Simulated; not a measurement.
# NbC/SiC/TiC: conductance against the thickness of the layer, part 2 of 6

Aim: the conductance of NbC/SiC/TiC junctions as the barrier thickens. The lower electrode is NbC rock salt(111), the upper one TiC rock salt(111); the barrier is SiC zinc blende(111) (whole bilayers). In the first transport cell, after relaxation, the nearest pair of electrode and barrier is C–C at 3.04 Å, at a slant, too long for a bond, at the lower face and C–Si at 1.87 Å, along the normal, at the upper one. A gap without bonds adds to the barrier. All share a net of side 3.182 Å, which strains the lower electrode by +0.0 %, the upper one by +3.9 % and the barrier by +2.7 %, against typed lattice constants near PBE's. The first steps treat the bulk electrodes alone.

PBE DFT, plane waves, PAW files (the session's first sound run).

So far: The starting structure; Layer spacing of the electrode, electrode NbC rock salt(111).

### 3. The strained electrode, electrode TiC rock salt(111)

System of this step: TiC. It takes space group R-3m (No. 166, trigonal). Conventional cell: a = 3.182 Å, b = 3.182 Å, c = 7.294 Å, α = 90.00°, β = 90.00°, γ = 120.00°. Nearest to Ti lie 6 C at 2.20 Å. C has 6 Ti at 2.20 Å nearest. Farther neighbours are not listed.

The electrode is held to the junction's net and relaxed along the normal; its spacing is used for the ideal lead layers.

File input.yaml:

```yaml
crystal:
  lattice:
    - [3.182, 0.0, 0.0]
    - [-1.591, 2.7556928348, 0.0]
    - [0.0, 0.0, 7.2936325414]
  atoms:
    - { symbol: Ti, position: [0.0, 0.0, 0.0] }
    - { symbol: C, position: [0.3333333333, 0.6666666667, 0.1666666667] }
    - { symbol: Ti, position: [0.6666666667, 0.3333333333, 0.3333333333] }
    - { symbol: C, position: [0.0, 0.0, 0.5] }
    - { symbol: Ti, position: [0.3333333333, 0.6666666667, 0.6666666667] }
    - { symbol: C, position: [0.6666666667, 0.3333333333, 0.8333333333] }
kpoints:
  mp_grid: { grid: [12, 12, 4] }
scf:
  occupations: { method: fermi_dirac, width: 0.1 }
  max_iter: 150
hamiltonian:
  xc: pbe
relax:
  f_tol: 0.01
  max_steps: 40
  cell: { fix: [a, b, angles] }
```

On the command line:

```sh
$ dft run input.yaml --threads 4 --pin off --max-ram 12288MiB --backend cpu --events-out ev --progress --plain --runs-dir out
```

Numbers of over 12 decimals in the logs are rounded to 6 here.

What it wrote:

```text
[...]
Crystal: 6 atoms, lattice volume = 63.955 Å³
Basis set: ecut = 420 eV, 1249 PW (Γ), exchange–correlation on 48×48×100 points (8 copies of the dense FFT grid, shifted against one another)
Bands: 30, of which v1, the nominal top of the filled ones, is band 24 counted from 1 (23 counted from 0)
Symmetry: 36 space group operations
[...]
k-points: 69 of 576
[...]
SCF iter   1: F=—  HF=-8256.552583 eV  |F-HF|=—  |Δ(HF+E_count)|=         —  Δρ=3.91e-3  dr2=6.57e-3  ethr=1.77e-3  ⟨swp⟩=4.0  Hψ=7754  notcnv=0
[...]
SCF iter   6: F=-8256.551450 eV  HF=-8256.551450 eV  |F-HF|=3.22e-9  |Δ(HF+E_count)|=   2.25e-9  Δρ=8.74e-6  dr2=3.19e-8  ethr=2.08e-10  ⟨swp⟩=4.0  Hψ=6178  notcnv=0
SCF 1 converged in 6 iterations: F = -8256.551450 eV  dr2 = 3.19e-8
[...]
relax step   1: F+E_penalty+E_count = -8256.55144975 eV  Δ(F+E_penalty+E_count) = +0.000e0 eV  max|allowed force component| = 6.007e-26 eV/Å  Δτ_max = 0.0000 Å  P = -10.665 GPa  Ω = 63.955 Å³  fix = [a, b, alpha, beta, gamma]  reactions: a -17.176, b -17.176 GPa  (6 SCF iters, dr2 threshold 1.00e-7 eV, accepted)
Crystal: 6 atoms, lattice volume = 64.478 Å³
Basis set: ecut = 420 eV, 1285 PW (Γ), exchange–correlation on 48×48×100 points (8 copies of the dense FFT grid, shifted against one another)
[...]
SCF iter   5: F=-8256.552984 eV  HF=-8256.552984 eV  |F-HF|=5.72e-8  |Δ(HF+E_count)|=   3.02e-7  Δρ=1.40e-5  dr2=1.28e-7  ethr=1.25e-9  ⟨swp⟩=4.0  Hψ=6211  notcnv=0
SCF 2 converged in 5 iterations: F = -8256.552984 eV  dr2 = 1.28e-7
relax step   2: F+E_penalty+E_count = -8256.55298418 eV  Δ(F+E_penalty+E_count) = -1.534e-3 eV  max|allowed force component| = 6.697e-26 eV/Å  Δτ_max = 0.0000 Å  P = -12.334 GPa  Ω = 64.478 Å³  energy of the carried Pulay correction = -8.128e-4 eV  fix = [a, b, alpha, beta, gamma]  reactions: a -18.047, b -18.047 GPa  (5 SCF iters, dr2 threshold 6.00e-7 eV, accepted)
Crystal: 6 atoms, lattice volume = 64.333 Å³
[...]
SCF iter   4: F=-8256.553623 eV  HF=-8256.553623 eV  |F-HF|=5.07e-8  |Δ(HF+E_count)|=   2.85e-7  Δρ=1.84e-5  dr2=1.56e-7  ethr=1.25e-9  ⟨swp⟩=2.9  Hψ=7063  notcnv=0
SCF 3 converged in 4 iterations: F = -8256.553623 eV  dr2 = 1.56e-7
relax step   3: F+E_penalty+E_count = -8256.55362342 eV  Δ(F+E_penalty+E_count) = -6.392e-4 eV  max|allowed force component| = 4.122e-26 eV/Å  Δτ_max = 0.0000 Å  P = -11.878 GPa  Ω = 64.333 Å³  energy of the carried Pulay correction = -5.878e-4 eV  fix = [a, b, alpha, beta, gamma]  reactions: a -17.813, b -17.813 GPa  (4 SCF iters, dr2 threshold 6.00e-7 eV, accepted)
[...]
SCF iter   5: F=-8256.554214 eV  HF=-8256.554214 eV  |F-HF|=1.26e-10  |Δ(HF+E_count)|=   9.74e-9  Δρ=3.54e-7  dr2=2.09e-11  ethr=1.00e-12  ⟨swp⟩=3.0  Hψ=7254  notcnv=0
SCF 4 converged in 5 iterations: F = -8256.554214 eV  dr2 = 2.09e-11
relax step   4: F+E_penalty+E_count = -8256.55421386 eV  Δ(F+E_penalty+E_count) = -5.904e-4 eV  max|allowed force component| = 4.329e-26 eV/Å  Δτ_max = 0.0000 Å  P = -11.867 GPa  Ω = 64.333 Å³  fix = [a, b, alpha, beta, gamma]  reactions: a -17.808, b -17.808 GPa  stress off target by 1.44e-2 GPa on what of the cell is left free  SCF on the basis re-selected at this cell (its energy is not comparable with the rows above)  (5 SCF iters)
basis re-selected at this cell: Δ(F+E_penalty+E_count) = -5.904e-4 eV, ΔP = +0.011 GPa vs the last step (what re-selecting the basis moved, of the pressure what is left beyond the Pulay correction that the steps carried, after the strain that the cell walked since its last selection, with what the two solves' SCF thresholds leave and, on support functions, any second-order correction that the steps lacked; it is no m [...]
SCF converged after 5 iterations
Free energy (F): -8256.554214 eV
[...]
Internal energy: -8256.522273 eV  (E = F + TS)
E sigma→0 (E₀):  -8256.538243 eV
Entropy (-TS):   -0.031941 eV (-5.323 meV/atom)
Fermi energy:    13.837540 eV
[...]
--- Stress (GPa, compression-positive) ---
      -17.807782       0.000000      -0.000000
        0.000000     -17.807782       0.000000
        0.000000       0.000000       0.014431
  P = ⅓ Tr σ = -11.8670 GPa (-118.670 kbar)
--- Relaxed structure (3 steps of the walk, 3 accepted, 1 SCFs on fresh bases) ---
[...]
cell:  # Å, volume = 64.3327 Å³
    - [3.182000, 0, 0]
    - [-1.591000, 2.755693, 0]
    - [0, 0, 7.336697]
  atoms:
    - { symbol: Ti, position: [0, 0, 0] }
    - { symbol: C, position: [0.333333, 0.666667, 0.166667] }
    - { symbol: Ti, position: [0.666667, 0.333333, 0.333333] }
    - { symbol: C, position: [0, 0, 0.500000] }
    - { symbol: Ti, position: [0.333333, 0.666667, 0.666667] }
    - { symbol: C, position: [0.666667, 0.333333, 0.833333] }
```

Run time: 5.6 s. Hardware: 4 threads of Arm Neoverse V2, shared host; peak memory 0.43 GiB; 20 s of CPU time.

Step by step:

```csv
step,energy less that of the first step (eV),largest force component (eV/Å),pressure (GPa),volume (Å³)
1,0.0000,0.0000,-10.66,63.96
2,-0.0015,0.0000,-12.33,64.48
3,-0.0022,0.0000,-11.88,64.33
4*,-0.0028,0.0000,-11.87,64.33
```

Relaxation steps marked * repeat the geometry before them on a plane-wave basis chosen anew for their cell, so energy and pressure can jump there.

Forces are held to the 36 operations that the run works with; a distortion that breaks them can't arise in this run.

```csv
"conventional cell, symmetrised",before,after,change
a (Å),3.182,3.182,-0.0 %
b (Å),3.182,3.182,-0.0 %
c (Å),7.294,7.337,+0.6 %
volume (Å³/atom),10.66,10.72,+0.6 %
```

Final coordinates:

```xyz
6
Lattice="3.1820 0.0000 0.0000 -1.5910 2.7557 0.0000 0.0000 0.0000 7.3367" Properties=species:S:1:pos:R:3 pbc="T T T"
Ti    0.0000    0.0000    0.0000
C     0.0000    1.8371    1.2228
Ti    1.5910    0.9186    2.4456
C     0.0000    0.0000    3.6683
Ti    0.0000    1.8371    4.8911
C     1.5910    0.9186    6.1139
```

This step gave:

| Item | Value |
| --- | --- |
| free energy | -8256.5542 eV |
| Fermi energy | 13.84 eV |
| pressure | -11.87 GPa |

### 4. Relaxation

System of this step: NbC/SiC/TiC. The cell holds 14 atoms: 2 Nb, 7 C, 3 Si and 2 Ti. Cell: a = 3.182 Å, b = 3.182 Å, c = 32.145 Å, α = 90.0°, β = 90.0°, γ = 120.0°. Vacuum lies along c.

Tunnelling depends exponentially on distance, so the interfaces are relaxed first. A short slab in vacuum serves: only the barrier and the layers next to it are taken over, and later cells can add or drop layers in the barrier's middle. The dipole correction removes the field that unlike faces would set up across the vacuum.

File input.yaml:

```yaml
crystal:
  lattice:
    - [3.182, 0.0, 0.0]
    - [-1.591, 2.7556928348, 0.0]
    - [0.0, 0.0, 32.1445565282]
  atoms:
    - { symbol: Nb, position: [0.33333333, 0.66666667, 0.2488757309] }
    - { symbol: C, position: [0.66666667, 0.33333333, 0.2892879399] }
    - { symbol: Nb, position: [0.0, 0.0, 0.3297001489] }
    - { symbol: C, position: [0.33333333, 0.66666667, 0.370112358] }
    - { symbol: C, position: [0.66666667, 0.33333333, 0.404332771] }
    - { symbol: Si, position: [0.0, 0.0, 0.4236228615] }
    - { symbol: C, position: [0.0, 0.0, 0.481493133] }
    - { symbol: Si, position: [0.33333333, 0.66666667, 0.5007832235] }
    - { symbol: C, position: [0.33333333, 0.66666667, 0.5586534951] }
    - { symbol: Si, position: [0.66666667, 0.33333333, 0.5779435856] }
    - { symbol: C, position: [0.66666667, 0.33333333, 0.637673761] }
    - { symbol: Ti, position: [0.0, 0.0, 0.675490597] }
    - { symbol: C, position: [0.33333333, 0.66666667, 0.7133074331] }
    - { symbol: Ti, position: [0.66666667, 0.33333333, 0.7511242691] }
kpoints:
  mp_grid: { grid: [8, 8, 1] }
scf:
  occupations: { method: fermi_dirac, width: 0.1 }
  max_iter: 150
hamiltonian:
  xc: pbe
efield:
  axis: 3
  dipole_correction: true
relax:
  f_tol: 0.04
  max_steps: 60
output:
  forces: true
```

What it wrote:

```text
[...]
Crystal: 14 atoms, lattice volume = 281.863 Å³
Basis set: ecut = 420 eV, 5543 PW (Γ), exchange–correlation on 48×48×432 points (8 copies of the dense FFT grid, shifted against one another)
Bands: 59, of which v1, the nominal top of the filled ones, is band 45 counted from 1 (44 counted from 0)
Symmetry: 6 space group operations
[...]
k-points: 10 of 64 (time reversal used)
[...]
SCF iter   1: F=—  HF=-17762.089275 eV  |F-HF|=—  |Δ(HF+E_count)|=         —  Δρ=1.34e-2  dr2=2.12e1  ethr=1.77e-3  p=0.006 e·Å  D=3.68e-3 V/Å  ΔV_dip=-0.12 eV  dr2_dipole=1.80e1  V_vac-E_F(+/−)=4.27/4.39 eV  ⟨swp⟩=8.6  Hψ=2915  notcnv=0
efield: sawtooth ramp at fractional position 0.9500 (placed from the atoms, in the widest stretch of the axis that holds none; the zero of the levels goes with the place), width 0.1000; the density the first Hamiltonian is built on has a dipole p = 0.006 e·Å; the dipole correction subtracts the counter field D = 3.68e-3 V/Å, which shifts the + side's vacuum level by -0.12 eV against the − side's; the planar-averaged density in the ramp window peaks in size at 7.5e-5 e/Å³
[...]
SCF iter   2: F=—  HF=-17761.918792 eV  |F-HF|=—  |Δ(HF+E_count)|=   1.70e-1  Δρ=6.73e-3  dr2=2.46e0  ethr=1.77e-3  p=0.019 e·Å  D=1.19e-2 V/Å  ΔV_dip=-0.38 eV  dr2_dipole=2.40e0  V_vac-E_F(+/−)=4.26/4.64 eV  ⟨swp⟩=2.2  Hψ=779  notcnv=0  defer=1
[...]
SCF iter   8: F=-17761.882168 eV  HF=-17761.882228 eV  |F-HF|=5.93e-5  |Δ(HF+E_count)|=   2.49e-6  Δρ=2.87e-5  dr2=2.99e-5  ethr=4.44e-8  p=0.007 e·Å  D=4.67e-3 V/Å  ΔV_dip=-0.15 eV  dr2_dipole=3.25e-5  V_vac-E_F(+/−)=4.36/4.51 eV  ⟨swp⟩=5.0  Hψ=2041  notcnv=0
WARN: efield: at this solve's end the planar-averaged density reaches 1.39e-5 e/Å³ inside the ramp window [0.9189, 0.0811] (bound 1e-5 e/Å³); by the running means of the window's planes the mean density over a ramp is at most 1.08e-5 e/Å³, which is held to the bound (the quickstart, § The vacuum guard, A window that rings); the window's nearer edge stands 5.39 Å from this solve's nearest atom along the axis. Its work [...]
SCF 1 converged in 8 iterations: F = -17761.882168 eV  dr2 = 2.99e-5
[...]
relax step   1: F+E_penalty+E_count = -17761.88216844 eV  Δ(F+E_penalty+E_count) = +0.000e0 eV  max|allowed force component| = 3.013e0 eV/Å  Δτ_max = 0.0000 Å  (8 SCF iters, dr2 threshold 4.00e-5 eV, accepted)
[...]
SCF iter   1: F=—  HF=-17763.794149 eV  |F-HF|=—  |Δ(HF+E_count)|=         —  Δρ=2.26e-2  dr2=3.72e1  ethr=3.10e-3  p=0.007 e·Å  D=4.67e-3 V/Å  ΔV_dip=-0.15 eV  dr2_dipole=2.89e1  V_vac-E_F(+/−)=4.56/4.71 eV  ⟨swp⟩=5.9  Hψ=1832  notcnv=0  defer=2
efield: sawtooth ramp at fractional position 0.9500 (handed on by an earlier solve), width 0.1000; the density the first Hamiltonian is built on has a dipole p = 0.007 e·Å; the dipole correction subtracts the counter field D = 4.67e-3 V/Å, which shifts the + side's vacuum level by -0.15 eV against the − side's; the planar-averaged density in the ramp window peaks in size at 8.7e-6 e/Å³
[...]
SCF iter   2: F=—  HF=-17763.408865 eV  |F-HF|=—  |Δ(HF+E_count)|=   3.85e-1  Δρ=1.17e-2  dr2=8.87e0  ethr=3.10e-3  p=0.007 e·Å  D=4.52e-3 V/Å  ΔV_dip=-0.15 eV  dr2_dipole=5.88e0  V_vac-E_F(+/−)=4.14/4.28 eV  ⟨swp⟩=3.1  Hψ=1094  notcnv=0  defer=5
[...]
SCF iter   7: F=-17763.316538 eV  HF=-17763.316554 eV  |F-HF|=1.60e-5  |Δ(HF+E_count)|=   3.59e-5  Δρ=5.48e-5  dr2=2.07e-5  ethr=1.11e-7  p=-0.000 e·Å  D=-4.16e-5 V/Å  ΔV_dip=0.00 eV  dr2_dipole=1.69e-7  V_vac-E_F(+/−)=4.29/4.29 eV  ⟨swp⟩=4.1  Hψ=2444  notcnv=0
SCF 2 converged in 7 iterations: F = -17763.316538 eV  dr2 = 2.07e-5
relax step   2: F+E_penalty+E_count = -17763.31653817 eV  Δ(F+E_penalty+E_count) = -1.434e0 eV  max|allowed force component| = 2.688e0 eV/Å  Δτ_max = 0.1949 Å  (7 SCF iters, dr2 threshold 1.00e-4 eV, accepted)
SCF iter   1: F=—  HF=-17764.909039 eV  |F-HF|=—  |Δ(HF+E_count)|=         —  Δρ=2.39e-2  dr2=1.67e1  ethr=3.10e-3  p=-0.000 e·Å  D=-4.20e-5 V/Å  ΔV_dip=0.00 eV  dr2_dipole=1.43e1  V_vac-E_F(+/−)=4.36/4.35 eV  ⟨swp⟩=7.1  Hψ=1935  notcnv=0  defer=5
[...]
SCF iter   7: F=-17764.484697 eV  HF=-17764.484700 eV  |F-HF|=3.27e-6  |Δ(HF+E_count)|=   3.63e-5  Δρ=8.08e-5  dr2=5.15e-5  ethr=1.11e-7  p=0.005 e·Å  D=3.50e-3 V/Å  ΔV_dip=-0.11 eV  dr2_dipole=1.03e-6  V_vac-E_F(+/−)=4.18/4.29 eV  ⟨swp⟩=3.8  Hψ=2364  notcnv=0
SCF 3 converged in 7 iterations: F = -17764.484697 eV  dr2 = 5.15e-5
relax step   3: F+E_penalty+E_count = -17764.48469700 eV  Δ(F+E_penalty+E_count) = -1.168e0 eV  max|allowed force component| = 2.628e0 eV/Å  Δτ_max = 0.1964 Å  (7 SCF iters, dr2 threshold 1.00e-4 eV, accepted)
[...]
relax step   4: F+E_penalty+E_count = -17764.84749591 eV  Δ(F+E_penalty+E_count) = -3.628e-1 eV  max|allowed force component| = 1.028e0 eV/Å  Δτ_max = 0.1976 Å  (7 SCF iters, dr2 threshold 1.00e-4 eV, accepted)
[...]
relax step   5: F+E_penalty+E_count = -17765.05531522 eV  Δ(F+E_penalty+E_count) = -2.078e-1 eV  max|allowed force component| = 3.282e-1 eV/Å  Δτ_max = 0.2000 Å  (7 SCF iters, dr2 threshold 1.00e-4 eV, accepted)
[...]
relax step   6: F+E_penalty+E_count = -17765.08129899 eV  Δ(F+E_penalty+E_count) = -2.598e-2 eV  max|allowed force component| = 6.760e-1 eV/Å  Δτ_max = 0.1930 Å  (9 SCF iters, dr2 threshold 1.10e-5 eV, accepted)
[...]
relax step   7: F+E_penalty+E_count = -17765.10817533 eV  Δ(F+E_penalty+E_count) = -2.688e-2 eV  max|allowed force component| = 1.545e-1 eV/Å  Δτ_max = 0.0385 Å  (6 SCF iters, dr2 threshold 4.66e-5 eV, accepted)
[...]
relax step   8: F+E_penalty+E_count = -17765.10868202 eV  Δ(F+E_penalty+E_count) = -5.067e-4 eV  max|allowed force component| = 1.282e-1 eV/Å  Δτ_max = 0.0162 Å  (7 SCF iters, accepted)
SCF iter   1: F=—  HF=-17765.110259 eV  |F-HF|=—  |Δ(HF+E_count)|=         —  Δρ=8.30e-4  dr2=8.15e-3  ethr=2.05e-5  p=0.010 e·Å  D=6.23e-3 V/Å  ΔV_dip=-0.20 eV  dr2_dipole=4.21e-3  V_vac-E_F(+/−)=4.18/4.38 eV  ⟨swp⟩=2.0  Hψ=1092  notcnv=0  defer=4
[...]
SCF iter   8: F=-17765.109857 eV  HF=-17765.109857 eV  |F-HF|=2.39e-8  |Δ(HF+E_count)|=   4.34e-8  Δρ=2.44e-6  dr2=4.49e-8  ethr=1.11e-10  p=0.010 e·Å  D=6.21e-3 V/Å  ΔV_dip=-0.20 eV  dr2_dipole=1.20e-10  V_vac-E_F(+/−)=4.18/4.38 eV  ⟨swp⟩=4.7  Hψ=1831  notcnv=0
[...]
SCF 9 converged in 8 iterations: F = -17765.109857 eV  dr2 = 4.49e-8
relax step   9: F+E_penalty+E_count = -17765.10985736 eV  Δ(F+E_penalty+E_count) = -1.175e-3 eV  max|allowed force component| = 1.155e-2 eV/Å  Δτ_max = 0.0116 Å  (8 SCF iters, accepted)
SCF converged after 8 iterations
Free energy (F): -17765.109857 eV
[...]
Internal energy: -17764.854027 eV  (E = F + TS)
E sigma→0 (E₀):  -17764.981942 eV
Entropy (-TS):   -0.255830 eV (-18.274 meV/atom)
Fermi energy:    5.217841 eV
Dipole field:    D = 0.006219 V/Å  (p = 0.009687 e·Å, saw-weighted, corrected)
Work function:   Φ+ = 4.1848 eV   Φ− = 4.3848 eV
Levels:          The Fermi level and band energies are counted from a zero that moves with the ramp; work functions are not
Vacuum region:   at the solve's end the planar-averaged density reaches 2.65e-5 e/Å³ inside the ramp window [0.9189, 0.0811] (bound 1e-5 e/Å³); by the running means of the window's planes the mean density over a ramp is at most 2.60e-5 e/Å³, which is held to the bound (the quickstart, § The vacuum guard, A window that rings)
[...]
--- Forces (eV/Å), atoms counted from 1 ---
  atom   1  Nb    -0.00000000     0.00000000    -0.00167509
  atom   2  C      0.00000000     0.00000000     0.00142055
  atom   3  Nb     0.00000000     0.00000000    -0.00101815
  atom   4  C      0.00000000     0.00000000    -0.00264494
  atom   5  C      0.00000000     0.00000000     0.00547209
  atom   6  Si     0.00000000     0.00000000     0.01154350
  atom   7  C      0.00000000     0.00000000    -0.00997648
  atom   8  Si     0.00000000     0.00000000    -0.00190371
  atom   9  C      0.00000000     0.00000000     0.00048329
  atom  10  Si     0.00000000     0.00000000    -0.00009426
  atom  11  C      0.00000000     0.00000000    -0.00205670
  atom  12  Ti    -0.00000000     0.00000000     0.00120520
  atom  13  C      0.00000000     0.00000000    -0.00051308
  atom  14  Ti    -0.00000000     0.00000000    -0.00029447
  max |Σ_I F_I| component: 5.22e-5 eV/Å
--- Relaxed structure (9 steps of the walk, 9 accepted, 0 SCFs on fresh bases) ---
  F+E_penalty+E_count = -17765.10985736 eV   max|allowed force component| = 1.155e-2 eV/Å
  atoms:
    - { symbol: Nb, position: [0.333333, 0.666667, 0.233585] }
    - { symbol: C, position: [0.666667, 0.333333, 0.265388] }
    - { symbol: Nb, position: [0, 0, 0.312970] }
    - { symbol: C, position: [0.333333, 0.666667, 0.344013] }
    - { symbol: C, position: [0.666667, 0.333333, 0.419383] }
    - { symbol: Si, position: [0, 0, 0.430027] }
    - { symbol: C, position: [0, 0, 0.491484] }
    - { symbol: Si, position: [0.333333, 0.666667, 0.510141] }
    - { symbol: C, position: [0.333333, 0.666667, 0.569173] }
    - { symbol: Si, position: [0.666667, 0.333333, 0.588752] }
    - { symbol: C, position: [0.666667, 0.333333, 0.646915] }
    - { symbol: Ti, position: [0, 0, 0.674991] }
    - { symbol: C, position: [0.333333, 0.666667, 0.724227] }
    - { symbol: Ti, position: [0.666667, 0.333333, 0.751352] }
```

Wall time 29 s (4 threads); peak memory 0.74 GiB.

Step by step:

```csv
step,energy less that of the first step (eV),largest force component (eV/Å)
1,0.0000,3.0130
2,-1.4344,2.6879
3,-2.6025,2.6278
4,-2.9653,1.0283
5,-3.1731,0.3282
6,-3.1991,0.6760
7,-3.2260,0.1545
8,-3.2265,0.1282
9,-3.2277,0.0115
```

Forces are held to the 6 operations that the run works with; a distortion that breaks them can't arise in this run.

The atoms that moved most (Å):

```csv
atom,dx,dy,dz,length
C4,0.000,0.000,-0.839,0.839
C2,0.000,0.000,-0.768,0.768
Nb3,0.000,0.000,-0.538,0.538
Nb1,0.000,0.000,-0.491,0.491
C5,0.000,0.000,0.484,0.484
C13,0.000,0.000,0.351,0.351
Si10,0.000,0.000,0.347,0.347
C9,0.000,0.000,0.338,0.338
```

This step gave:

```
free energy  : -17765.1099 eV
Fermi energy : 5.218 eV
```

The largest force component on a free atom ends at 0.012 eV/Å. At one or more of this run's solves the program warned of density in the dipole ramp over its bound, where dipole, forces and levels can be off.

(Part 2 of 6 ends here.)

[Logs are printed without paths, hosts, clocks, repeated set-up lines and the standing remarks that a program may print on its own settings, such as how far it seeks lower states.]

[Hosts, paths, dates, database ids (printed as entryN), source tags and the programs' standing remarks are cut or masked in the printed files.]
